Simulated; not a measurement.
# 2H-LaI2 monolayer in a perpendicular field

Aim: how the 2H-LaI2 monolayer screens a field along its normal, and what the field does to its bands. A positive field points along +c.

Calculated with an electronic-structure code; plane-wave DFT, PBEsol-D3(BJ), built-in PAW.

## 1. The structure

The cell holds 3 atoms: 2 I and 1 La. Its edges and angles: a = 4.442 Å, b = 4.442 Å, c = 39.793 Å, α = 90.0°, β = 90.0°, γ = 120.0°. Vacuum lies along c.

As a file:

```cif
data_structure
_symmetry_space_group_name_H-M 'P 1'
_symmetry_Int_Tables_number 1
_cell_length_a 4.4419
_cell_length_b 4.4419
_cell_length_c 39.7926
_cell_angle_alpha 90.000
_cell_angle_beta 90.000
_cell_angle_gamma 120.000
_cell_volume 679.95
loop_
_atom_site_label
_atom_site_type_symbol
_atom_site_fract_x
_atom_site_fract_y
_atom_site_fract_z
_atom_site_occupancy
I1 I 0.33333 0.66667 0.44481 1
La2 La 0.00000 0.00000 0.50000 1
I3 I 0.33333 0.66667 0.55519 1
```

## 2. Relaxation

The starting cell is a guess, so the in-plane lattice and the atoms are relaxed first, with the slab cut off from its images along the normal.

input.yaml

```yaml
crystal:
  lattice:
    - [4.441932, 0.0, 0.0]
    - [-2.220966, 3.8468259539, 0.0]
    - [0.0, 0.0, 39.7926448909]
  atoms:
    - { symbol: I, position: [0.3333333333, 0.6666666667, 0.444805819] }
    - { symbol: La, position: [0.0, 0.0, 0.5], spin: 1.0 }
    - { symbol: I, position: [0.3333333333, 0.6666666667, 0.555194181] }
  periodic: [true, true, false]
magnetization:
  spin_polarized: true
kpoints:
  mp_grid: { grid: [12, 12, 1] }
hamiltonian:
  xc: pbesol
  dispersion: d3bj
scf:
  occupations: { method: fermi_dirac, width: 0.05 }
  convergence: { dr2_threshold: 1.0e-09 }
relax:
  f_tol: 0.004
  max_steps: 90
  cell: {}
output:
  write_potential: true
  write_density: true
  volumetric_format: npy
```

Command:

```sh
> dft run input.yaml --threads 4 --pin off --max-ram 6144MiB --backend cpu --events-out ev --progress --plain --runs-dir out
```

Numbers of over 12 decimals in the logs are rounded to 6 here.

The program printed:

```text
Warning: relax.cell: scf.convergence.dr2_threshold = 1e-9 eV is looser than the 1.44823831939e-10 eV advised for a relaxation that steers and ends on the stress (1e-10 eV for each atom of the cell: 3, times the square of relax.cell.stress_2d_tol = 0.05 N/m over 14.4 Å (the atoms' height at the walk's start and 5 Å past either face), 3.474e-2 GPa, over a crystal's default 0.05). What an SCF threshold leaves in a stress goes as its square root, and in the free energy as the threshold itself, and one threshold admits the most on a small cell: [figures from the program's tests cut] Set scf.convergence.dr2_threshold to 1.44823831939e-10 eV or tighter. [rest of the remark cut]
Engine: dft, x86_64-unknown-linux-gnu
Pseudopotentials: kind: paw
Pseudopotential: I, paw, valence charge 17, recommended cutoff 420 eV (normal), I.paw
Pseudopotential: La, paw, valence charge 11, recommended cutoff 420 eV (normal), La.paw
Functional definition: PBEsol
  exchange = pbesol_x
  correlation = pbesol_c
Crystal: 3 atoms, lattice volume = 679.950 Å³
Basis set: ecut = 420 eV, 13375 PW (Γ), exchange–correlation on 60×60×540 points (8 copies of the dense FFT grid, shifted against one another)
Bands: 28, of which v1, the nominal top of the filled ones, is band 23 counted from 1 (22 counted from 0)
Symmetry: 12 space group operations
Space group: P-6m2 (ITA 187), of the structure as read, at distance tolerance 8.8e-5 Å
Magnetic group: BNS 187.209 (UNI 1439), of the structure as read, at distance tolerance 8.8e-5 Å
k-points: 19 of 144 (time reversal used)
Non-local potential: I, projectors of the file, l = 0: 2, l = 1: 2, l = 2: 2, l = 3: 2
Non-local potential: La, projectors of the file, l = 0: 3, l = 1: 2, l = 2: 2, l = 3: 3
PAW form: soft (Blöchl's): semilocal exchange-correlation on the pseudo side does not see the compensation charge
PAW frozen core: I, regenerated for the run's functional, and the local potential with it (the file was generated under x = pbe(κ = 0.804, μ = 0.219515), c = pbe(β = 0.066725))
PAW frozen core: La, regenerated for the run's functional, and the local potential with it (the file was generated under x = pbe(κ = 0.804, μ = 0.219515), c = pbe(β = 0.066725))
PAW one-centre angular grid: I, 590 points (default); XC on 64 Gauss nodes
PAW one-centre angular grid: La, 590 points (default); XC on 64 Gauss nodes
Initial density: superposition of atomic densities (neutral atoms: chi_scale 0, normalization atom)
Starting moments: Σ|m| = 1 μB on 1 of 3 sites
Initial wavefunctions: pseudopotential atomic-orbital guess
Functional: x = pbesol(κ = 0.804, μ = 0.123457), c = pbesol(β = 0.046)
iter 1 solved again at ethr=1.55e-3 eV; its pass at ethr=3.10e-3 eV (dr2=6.97e-1 eV) is discarded
SCF iter   1: F=—  HF=-21030.458997 eV  |F-HF|=—  |Δ(HF+E_count)|=         —  Δρ=3.98e-3 (↑3.98e-3 ↓3.29e-3)  dr2=6.85e-1  dr2_m=2.84e-2  M=0.838 μB ∫|m|=0.873 μB  β_m=0.30  ethr=1.55e-3  ⟨swp⟩=1.6  Hψ=6899  notcnv=0
Mixer restart at iter 1: flushing history
preconditioner: auto → LDOS  [metal: Δε(μ)=0.032 eV  Ē_g=4.267 eV  σ=0.050 eV  W_gap=0.16  n_scr=62 (ndim 8)  ℏωp=5.1 eV  f_vac=0.784  D(μ)=2.22/eV (n_scr^D=8)]
spin=Collinear: LDOS preconditioning applied to the charge; magnetization (m = ρ↑ − ρ↓) channel mixes plain (no charge-response kernel on spin).
SCF iter   2: F=—  HF=-21030.400193 eV  |F-HF|=—  |Δ(HF+E_count)|=   5.88e-2  Δρ=2.60e-3 (↑2.60e-3 ↓2.01e-3)  dr2=1.37e-1  dr2_m=1.47e-2  M=0.917 μB ∫|m|=0.944 μB  β_m=0.43  ethr=1.52e-3  ⟨swp⟩=3.2  Hψ=1862  notcnv=0
SCF iter   3: F=—  HF=-21030.445159 eV  |F-HF|=—  |Δ(HF+E_count)|=         —  Δρ=1.10e-3 (↑1.10e-3 ↓8.84e-4)  dr2=1.23e-2  dr2_m=3.16e-3  M=0.983 μB ∫|m|=1.014 μB  β_m=0.43  ethr=3.05e-4  ⟨swp⟩=5.2  Hψ=2202  notcnv=0  defer=1
SCF iter   4: F=—  HF=-21030.460323 eV  |F-HF|=—  |Δ(HF+E_count)|=   1.52e-2  Δρ=6.49e-4 (↑6.49e-4 ↓4.85e-4)  dr2=3.64e-3  dr2_m=1.12e-3  M=0.993 μB ∫|m|=1.027 μB  β_m=0.64  ethr=2.74e-5  ⟨swp⟩=2.7  Hψ=1886  notcnv=0
SCF iter   5: F=—  HF=-21030.468107 eV  |F-HF|=—  |Δ(HF+E_count)|=   7.78e-3  Δρ=1.03e-4 (↑1.03e-4 ↓7.60e-5)  dr2=2.00e-4  dr2_m=1.34e-5  M=0.998 μB ∫|m|=1.035 μB  β_m=0.76  ethr=8.09e-6  ⟨swp⟩=3.8  Hψ=2422  notcnv=0
SCF iter   6: F=—  HF=-21030.468176 eV  |F-HF|=—  |Δ(HF+E_count)|=   6.86e-5  Δρ=3.55e-5 (↑3.55e-5 ↓2.64e-5)  dr2=4.55e-5  dr2_m=8.84e-7  M=0.998 μB ∫|m|=1.035 μB  β_m=0.70  ethr=4.45e-7  ⟨swp⟩=3.1  Hψ=2115  notcnv=0
SCF iter   7: F=—  HF=-21030.468168 eV  |F-HF|=—  |Δ(HF+E_count)|=   7.47e-6  Δρ=1.18e-5 (↑8.01e-6 ↓1.18e-5)  dr2=3.65e-6  dr2_m=1.06e-7  M=0.998 μB ∫|m|=1.035 μB  β_m=0.79  ethr=1.01e-7  ⟨swp⟩=3.8  Hψ=2396  notcnv=0
SCF iter   8: F=—  HF=-21030.468170 eV  |F-HF|=—  |Δ(HF+E_count)|=   2.12e-6  Δρ=4.09e-6 (↑3.47e-6 ↓4.09e-6)  dr2=3.65e-7  dr2_m=2.39e-8  M=0.998 μB ∫|m|=1.035 μB  β_m=0.72  ethr=8.11e-9  ⟨swp⟩=3.8  Hψ=2425  notcnv=0
SCF iter   9: F=—  HF=-21030.468170 eV  |F-HF|=—  |Δ(HF+E_count)|=   1.08e-7  Δρ=1.06e-6 (↑8.71e-7 ↓1.06e-6)  dr2=7.56e-9  dr2_m=4.07e-9  M=0.998 μB ∫|m|=1.035 μB  β_m=0.79  ethr=8.11e-10  ⟨swp⟩=3.0  Hψ=2155  notcnv=0
SCF iter  10: F=—  HF=-21030.468171 eV  |F-HF|=—  |Δ(HF+E_count)|=   4.63e-8  Δρ=2.25e-7 (↑2.25e-7 ↓1.86e-7)  dr2=2.39e-10  dr2_m=1.97e-10  M=0.998 μB ∫|m|=1.035 μB  β_m=0.85  ethr=1.68e-11  ⟨swp⟩=4.8  Hψ=2791  notcnv=0
SCF iter  11: F=-21030.468171 eV  HF=-21030.468171 eV  |F-HF|=5.82e-11  |Δ(HF+E_count)|=   6.19e-9  Δρ=6.16e-8 (↑6.16e-8 ↓4.48e-8)  dr2=2.89e-10  dr2_m=6.18e-12  M=0.998 μB ∫|m|=1.035 μB  ethr=1.00e-12  ⟨swp⟩=7.4  Hψ=7107  notcnv=0
SCF 1 converged in 11 iterations: F = -21030.468171 eV  dr2 = 2.89e-10
  greatest PAW one-centre occupation: 0.999 electrons in one spin orbital (limit 2), on the I atom at site 0 (counted from 0), in its partial waves of l = 2
relax step   1: F+E_penalty+E_count = -21030.46817051 eV  Δ(F+E_penalty+E_count) = +0.000e0 eV  max|allowed force component| = 8.222e-1 eV/Å  Δτ_max = 0.0000 Å  P = -3.408 N/m  Ω = 679.950 Å³  fix = [c, alpha, beta]  reactions: c +0.000 N/m  (11 SCF iters, accepted)
Crystal: 3 atoms, lattice volume = 653.359 Å³
Basis set: ecut = 420 eV, 12883 PW (Γ), exchange–correlation on 60×60×540 points (8 copies of the dense FFT grid, shifted against one another)
Initial density: handed on by an earlier stage of this run
Starting moments: Σ|m| = 1 μB on 1 of 3 sites; this step starts from the density that it was given
Initial wavefunctions: those handed on with the density
iter 1 solved again at ethr=6.82e-4 eV; its pass at ethr=3.10e-3 eV (dr2=3.07e-1 eV) is discarded
[...]
SCF iter   6: F=—  HF=-21030.777323 eV  |F-HF|=—  |Δ(HF+E_count)|=   8.25e-8  Δρ=1.89e-6 (↑1.88e-6 ↓1.89e-6)  dr2=1.02e-7  dr2_m=5.18e-9  M=0.991 μB ∫|m|=1.026 μB  β_m=0.85  ethr=2.74e-9  ⟨swp⟩=3.3  Hψ=2087  notcnv=0
SCF iter   7: F=—  HF=-21030.777323 eV  |F-HF|=—  |Δ(HF+E_count)|=   7.43e-8  Δρ=5.98e-7 (↑5.98e-7 ↓4.32e-7)  dr2=6.30e-9  dr2_m=3.25e-10  M=0.991 μB ∫|m|=1.026 μB  β_m=0.89  ethr=2.26e-10  ⟨swp⟩=3.7  Hψ=2336  notcnv=0
SCF iter   8: F=-21030.777323 eV  HF=-21030.777323 eV  |F-HF|=7.39e-9  |Δ(HF+E_count)|=   1.11e-7  Δρ=2.20e-7 (↑2.20e-7 ↓1.57e-7)  dr2=9.31e-10  dr2_m=2.42e-11  M=0.991 μB ∫|m|=1.026 μB  ethr=2.22e-12  ⟨swp⟩=10.1  Hψ=8691  notcnv=0
SCF 3 converged in 8 iterations: F = -21030.777323 eV  dr2 = 9.31e-10
relax step   3: F+E_penalty+E_count = -21030.77732262 eV  Δ(F+E_penalty+E_count) = -5.042e-2 eV  max|allowed force component| = 1.281e-1 eV/Å  Δτ_max = 0.0267 Å  P = -0.669 N/m  Ω = 626.736 Å³  energy of the carried Pulay correction = +8.966e-4 eV  fix = [c, alpha, beta]  reactions: c +0.000 N/m  (8 SCF iters, accepted)
[...]
relax step   4: F+E_penalty+E_count = -21030.80347271 eV  Δ(F+E_penalty+E_count) = -2.615e-2 eV  max|allowed force component| = 1.877e-2 eV/Å  Δτ_max = 0.0829 Å  P = +0.113 N/m  Ω = 591.782 Å³  energy of the carried Pulay correction = +1.527e-3 eV  fix = [c, alpha, beta]  reactions: c +0.000 N/m  (8 SCF iters, accepted)
[...]
relax step   5: F+E_penalty+E_count = -21030.80396296 eV  Δ(F+E_penalty+E_count) = -4.903e-4 eV  max|allowed force component| = 2.422e-4 eV/Å  Δτ_max = 0.0111 Å  P = -0.012 N/m  Ω = 596.521 Å³  energy of the carried Pulay correction = +1.439e-3 eV  fix = [c, alpha, beta]  reactions: c +0.000 N/m  (7 SCF iters, accepted)
Initial wavefunctions: pseudopotential atomic-orbital guess (no wavefunctions were taken with the density)
iter 1 solved again at ethr=3.22e-7 eV; its pass at ethr=3.10e-3 eV (dr2=1.45e-4 eV) is discarded
SCF iter   1: F=—  HF=-21030.802723 eV  |F-HF|=—  |Δ(HF+E_count)|=         —  Δρ=1.95e-5 (↑1.93e-5 ↓1.95e-5)  dr2=1.34e-6  dr2_m=5.05e-9  M=0.990 μB ∫|m|=1.023 μB  β_m=0.65  ethr=3.22e-7  ⟨swp⟩=7.1  Hψ=11084  notcnv=0
preconditioner: auto → Resta (q_TF=auto, 1.773 Å⁻¹)  ε∞=2.3  [insulator: Δε(μ)=0.215 eV  Ē_g=4.792 eV  σ=0.050 eV  W_gap=0.71  n_scr=52 (ndim 8)  ℏωp=5.5 eV  f_vac=0.792  D(μ)=0.18/eV (n_scr^D=2)  ε∞_Penn≈2.3  vacuum switching on, ρ_ref=1.7e-3 e/Å³]
spin=Collinear: Resta preconditioning applied to the charge; magnetization (m = ρ↑ − ρ↓) channel mixes plain (no charge-response kernel on spin).
SCF iter   2: F=—  HF=-21030.802576 eV  |F-HF|=—  |Δ(HF+E_count)|=   1.47e-4  Δρ=6.51e-6 (↑6.45e-6 ↓6.51e-6)  dr2=1.60e-7  dr2_m=7.80e-10  M=0.990 μB ∫|m|=1.023 μB  β_m=0.57  ethr=2.97e-9  ⟨swp⟩=3.0  Hψ=2186  notcnv=0
SCF iter   3: F=—  HF=-21030.802576 eV  |F-HF|=—  |Δ(HF+E_count)|=   2.49e-7  Δρ=1.69e-6 (↑1.68e-6 ↓1.69e-6)  dr2=1.22e-8  dr2_m=4.83e-11  M=0.990 μB ∫|m|=1.023 μB  β_m=0.66  ethr=3.55e-10  ⟨swp⟩=3.3  Hψ=1793  notcnv=0
SCF iter   4: F=—  HF=-21030.802576 eV  |F-HF|=—  |Δ(HF+E_count)|=   2.58e-8  Δρ=2.46e-7 (↑2.46e-7 ↓2.37e-7)  dr2=1.99e-9  dr2_m=3.04e-12  M=0.990 μB ∫|m|=1.023 μB  β_m=0.66  ethr=2.71e-11  ⟨swp⟩=3.5  Hψ=2045  notcnv=0
SCF iter   5: F=-21030.802576 eV  HF=-21030.802576 eV  |F-HF|=8.37e-11  |Δ(HF+E_count)|=  1.71e-10  Δρ=9.23e-8 (↑9.23e-8 ↓7.58e-8)  dr2=3.35e-10  dr2_m=1.56e-12  M=0.990 μB ∫|m|=1.023 μB  ethr=2.22e-12  ⟨swp⟩=10.1  Hψ=8251  notcnv=0
SCF 6 converged in 5 iterations: F = -21030.802576 eV  dr2 = 3.35e-10
relax step   6: F+E_penalty+E_count = -21030.80257610 eV  Δ(F+E_penalty+E_count) = +1.387e-3 eV  max|allowed force component| = 2.987e-4 eV/Å  Δτ_max = 0.0000 Å  P = -0.015 N/m  Ω = 596.521 Å³  fix = [c, alpha, beta]  reactions: c +0.000 N/m  stress off target by 1.45e-2 N/m on what of the cell is left free  SCF on the basis re-selected at this cell (its energy is not comparable with the rows above)  (5 SCF iters)
basis re-selected at this cell: Δ(F+E_penalty+E_count) = +1.387e-3 eV, ΔP = -0.003 N/m vs the last step (what re-selecting the basis moved, of the pressure what is left beyond the Pulay correction that the steps carried, after the strain that the cell walked since its last selection, with what the two solves' SCF thresholds leave and, on support functions, any second-order correction that the steps lacked; it is no m [...]
WARN: The output density's exchange-correlation potential varies sharply where the density is thin. Do not read a vacuum level from v_tot or v_xc, or from such a field of the output density. On a cell that repeats whose density bears no net charge and no dipole along the vacuum's axis use v_es (v_loc + v_h of the components); under efield.dipole_correction with no amplitude use v_es + v_field, which holds any externa [...]
SCF converged after 5 iterations
Magnetization: 0.9900 μB (22.9950 up, 22.0050 down)
Absolute magnetization: 1.0245 μB (∫|ρ↑−ρ↓|, with the PAW one-centre terms)
Spin contamination: 0.0034 ħ² per cell (⟨S²⟩ above its minimum at these occupations)
Per-site moments (μB) at R_I (Å): [(0.010788, 1.319150), (0.364573, 1.319150), (0.010788, 1.319150)]
Free energy (F): -21030.802576 eV
Harris-Foulkes:  -21030.802576 eV  (|F-HF|=8.37e-11)
Internal energy: -21030.800493 eV  (E = F + TS)
E sigma→0 (E₀):  -21030.801535 eV
Entropy (-TS):   -0.002083 eV (-0.694 meV/atom)
Fermi energy:    -3.807557 eV
--- Per-component energies (eV) ---
  E_band       = -1365.867322
  E_kinetic    = 571.913530
  E_local      = -99057.146000  (includes V_loc(G=0)·N_el)
  E_nonlocal   = -79.549945
  E_hartree    = 49252.067622
  E_xc         = -392.971199
  E_vxc        = -404.462481  (∫ρ·V_xc dr)
  E_paw        = -14802.979703  (= ΣΔE_a)
  E_vpaw       = -900.755875  (= ΣTr[D̂ρ^β])
  E_aug_tail   = 0.000050  (compensation charges beyond the density's cutoff)
  E_ewald      = 43477.619837
  E_disp       = -0.748479  (pairwise vdW)
  E_core_change = 0.993794  (= ΣΔE_core)
  E_smearing   = -0.002083  (= −TS)
  E_closure    = -0.000000  (closes the sum)
  Σ components = -21030.802576   (vs F -21030.802576, Δ=0.00e0)
--- Forces (eV/Å), atoms counted from 1 ---
  atom   1  I     -0.00000000    -0.00000000    -0.00029874
  atom   2  La     0.00000000    -0.00000000     0.00000000
  atom   3  I     -0.00000000    -0.00000000     0.00029874
  max |Σ_I F_I| component: 9.25e-17 eV/Å
--- 2D stress c σ (N/m, compression-positive) ---
       -0.014520       0.000000       0.000000
        0.000000      -0.014520       0.000000
        0.000000       0.000000       0.000000
  P = ½ c Tr σ = -0.0145 N/m
--- Band table (eV; the first three rows and the last of 38) ---
  k-point 0 ↑: bands = [... 19 lower, -6.9008, -6.7548, -6.7548, -4.0787, -3.2571, -2.7906, -2.7906, -2.5827, ... 1 higher]
  k-point 1 ↑: bands = [... 19 lower, -6.8938, -6.8217, -6.8183, -4.0986, -3.1701, -2.8169, -2.8144, -2.6187, ... 1 higher]
  k-point 2 ↑: bands = [... 19 lower, -6.9942, -6.9804, -6.8815, -4.2069, -3.1161, -2.8445, -2.7360, -2.6786, ... 1 higher]
  k-point 18 ↓: bands = [... 19 lower, -7.8531, -7.6272, -7.5393, -2.9114, -2.7456, -2.6719, -2.5818, -2.4525, ... 1 higher]
  the weakly bound empty levels are not read free of the cell's end (no_gap_told)
--- Relaxed structure (5 steps of the walk, 5 accepted, 1 SCFs on fresh bases) ---
  F+E_penalty+E_count = -21030.80257610 eV   max|allowed force component| = 2.987e-4 eV/Å   (the final SCF, on the basis selected at the relaxed cell)
  cell:  # Å, volume = 596.5209 Å³
    - [4.160506, 0, 0.0]
    - [-2.080253, 3.603104, 0.0]
    - [0.0, 0.0, 39.7926448909]
  atoms:
    - { symbol: I, position: [0.333333, 0.666667, 0.446947] }
    - { symbol: La, position: [0.0, -2.8783559898885975e-17, 0.5] }
    - { symbol: I, position: [0.333333, 0.666667, 0.553053] }
```

Elapsed: 64 s, on 4 threads of Intel Xeon Platinum 8559C (Emerald Rapids), shared host; peak memory 1.4 GiB.

Relaxation path:

```
step  energy less that of the first step (eV)  largest force component (eV/Å)  volume (Å³)
   1                                   0.0000                          0.8222       679.95
   2                                  -0.2587                          0.0605       653.36
   3                                  -0.3092                          0.1281       626.74
   4                                  -0.3353                          0.0188       591.78
   5                                  -0.3358                          0.0002       596.52
  6*                                  -0.3344                          0.0003       596.52
```

Relaxation steps marked * repeat the geometry before them on a plane-wave basis chosen anew for their cell, so energy and pressure can jump there.

The run keeps the 12 symmetry operations that it works with, so distortions that break them were not tested.

```csv
cell as run,before,after,change
a (Å),4.442,4.161,-6.3 %
b (Å),4.442,4.161,-6.3 %
```

The atoms that moved most (Å, along periodic axes as changes of fractional coordinates times the final cell, across vacuum about the mean position):

| atom | dx | dy | dz | length |
| --- | --- | --- | --- | --- |
| I3 | 0.000 | 0.000 | -0.085 | 0.085 |
| I1 | 0.000 | 0.000 | 0.085 | 0.085 |

The relaxed structure:

```xyz
3
Lattice="4.1605 0.0000 0.0000 -2.0803 3.6031 0.0000 0.0000 0.0000 39.7926" Properties=species:S:1:pos:R:3
I     0.0000    2.4021   17.7852
La    0.0000    0.0000   19.8963
I     0.0000    2.4021   22.0075
```

Numbers from this step:

- energy at zero smearing: -21030.8015 eV
- total moment: 0.9900 μB
- site moments: 0.01079, 0.3646, 0.01079 μB

Site moment by atom:

```csv
atom,site moment (μB)
I1,0.011
La2,0.365
I3,0.011
```

The lattice constant a goes from 4.442 to 4.161 Å.

(Part 1 of 4 ends here.)

[Logs are printed without paths, hosts, clocks, repeated set-up lines and the standing remarks that a program may print on its own settings, such as how far it seeks lower states.]

[Hosts, paths, dates, database ids (printed as entryN), source tags and the programs' standing remarks are cut or masked in the printed files.]

[Maps of the electrostatic potential energy from the program leave out the sawtooth potential of an applied field or a dipole correction, so their vacuum need not be flat; planar profiles and work functions include it.]
